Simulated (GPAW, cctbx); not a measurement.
## By hand: from a DFT structure factor to an extinction distance in Al2Pt

Al2Pt, Fm-3m (no. 225), a = 5.9482 Å, b = 5.9482 Å, c = 5.9482 Å, α = 90.00°, β = 90.00°, γ = 90.00°.

| atom | mult. | x | y | z |
| --- | --- | --- | --- | --- |
| Pt1 | 4 | 0 | 0 | 0 |
| Al1 | 8 | 1/4 | 3/4 | 3/4 |

The structure was built from the fluorite structure type, with a starting volume within about 10 % of a database entry's, and then relaxed; it need not be the stable form.

A DFT run (GPAW, PBE, 450 eV, 7×7×7 k-points, Fermi–Dirac width 0.1 eV) gives the static X-ray structure factor of 020 as 197.257 e for the conventional cell; superposed free atoms give 197.532 e. **Problem.** Find the Fourier component V of the crystal potential and the two-beam extinction distance at 120 kV in both cases.

## 1. Geometry

The cell volume is Ω = 210.46 Å³ and d(020) = 2.9741 Å, so g = 1/d = 0.3362 Å⁻¹.

## 2. The nuclei

Electrons feel nuclei as well as electrons, so the nuclear charges are summed with the same phases.

Phase sums Σ exp(2πi h·x), turned so that the total is real and positive: Pt +4.000, Al -8.000. Then F_Z = 78 × (+4.000) + 13 × (-8.000) = 208.00 e. The electron term has the same sign for this reflection.

## 3. Mott–Bethe

Poisson's equation, term by term, gives V = (e/4πε₀)(F_Z − F)/(πΩg²), with e/4πε₀ = 14.3996 V Å.

The prefactor is 14.3996 × 2.9741²/(π × 210.46) = 0.19264 V per electron. Free atoms: (208.00 − 197.532) × 0.19264 = 2.017 V. Crystal: (208.00 − 197.257) × 0.19264 = 2.070 V. F changes by -0.14 % and V by +2.6 %: the same 0.28 e is measured against F_Z − F = 10.5 e in place of F = 197.5 e.

## 4. Extinction distance

In the two-beam case ξ = 1/(λU) with U = 2γm₀eV/h², that is ξ = 150.41 V Å²/(γλV).

At 120 kV, λ = 0.03349 Å and γ = 1.2348. Free atoms: ξ = 1804 Å. Crystal: ξ = 1757 Å. The thickness fringes go as sin²(πt/ξ), so the two patterns slip by a quarter of a period when t|1/ξ₁ − 1/ξ₀| = 1/4, at t ≈ 1716 nm, thicker than usual samples. Thermal motion, absorption and many-beam coupling, left out here, change a real pattern.

## 5. Answer

V(020) is 2.07 V against 2.02 V, and ξ is 1757 against 1804 Å. Limits: static atoms, two beams.

Run times and hardware (Al2Pt), all on 1 thread of Intel Xeon at 2.80GHz (Skylake/Cascade Lake), shared host:

| program | run | level | atoms | k-mesh | cutoff | wall time |
| --- | --- | --- | --- | --- | --- | --- |
| GPAW | relaxation | PBE | 3 | 6×6×6 | 570 eV | 86 s |
| GPAW | SCF and density | PBE | 3 | 7×7×7 | 450 eV | 28 s |
| cctbx | structure factors | – | – | – | – | 1 s |

Each time is that of one step. Some steps read the files of earlier runs, which need not all be listed here.
